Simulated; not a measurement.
Computed results, one entry a study.

```
! title: Effective band structure of Ba8PbSi7 (Si on 88 % of the Pb sites, one arrangement)
! method: DFT, PBE, plane-wave PAW, default files, scalar-relativistic
! program: unnamed code
! settings of one run: cutoff 420 eV, 6×4×4 k-mesh, Fermi-Dirac occupations, smearing width 0.05 eV, photon energies (21.2, 60, 100, 1486.7, 8047.8) eV, gaussian fwhm 0.6 eV, lorentzian fwhm at zero 0.2 eV, sample temperature 20 K, light unpolarised, analyser angle 45 deg from the beam (unpolarised) or the polarisation (linear), emission gaussian fwhm 0.8 eV, DOS method Gaussian, spectral half width 0.1 eV, supercell matrix ([0, 1, 0], [0, 0, 2], [2, 1, 1]), paw
! cost: 2 runs, 4.5 min in all on 4 threads of Arm Neoverse V1, shared host (the runs of this entry)
! notes: The structure was built from a prototype and need not be the compound’s stable phase. The program’s warnings: gradients without spin orbit. Spin–orbit coupling is left out, which matters for the heavy atoms here.
! least gap of the main run, on its meshes and path: under 0.05 eV or none
! weight of the stored levels near the edges (6 eV each way at most) held by levels of under half a state: 22 %, in 22.6 levels a point
! strongest listed peak within 13 eV of the zero, at 1486.7 eV: 1.1 eV binding, led by Ba 5d*
! strongest listed peak within 13 eV of the zero, at 21.2 eV: 0.9 eV binding, mostly Ba 5d*
CELL_PARAMETERS angstrom
2.53650 6.01820 0.00000
0.00000 0.00000 8.45292
7.60949 -6.01820 4.22646
ATOMIC_POSITIONS crystal
Pb 0.36295 0.26766 0.21468
Si 0.33289 0.76410 0.22181
Si 0.83604 0.51319 0.72361
Si 0.83186 0.01570 0.71861
Si 0.15233 0.96628 0.28299
Si 0.15233 0.50073 0.28299
Si 0.66158 0.23407 0.77909
Si 0.66158 0.73684 0.77909
Ba 0.80126 0.34303 0.06395
Ba 0.78315 0.84103 0.06794
Ba 0.29444 0.58762 0.57476
Ba 0.29117 0.08999 0.57002
Ba 0.71724 0.89683 0.43776
Ba 0.71724 0.41540 0.43776
Ba 0.20198 0.15554 0.92247
Ba 0.20198 0.67200 0.92247
```

[Logs are printed without paths, hosts, clocks, repeated set-up lines and the standing remarks that a program may print on its own settings, such as how far it seeks lower states.]

[Hosts, paths, dates, database ids (printed as entryN), source tags and the programs' standing remarks are cut or masked in the printed files.]

[Maps of the electrostatic potential energy from the program leave out the sawtooth potential of an applied field or a dipole correction, so their vacuum need not be flat; work functions include it.]
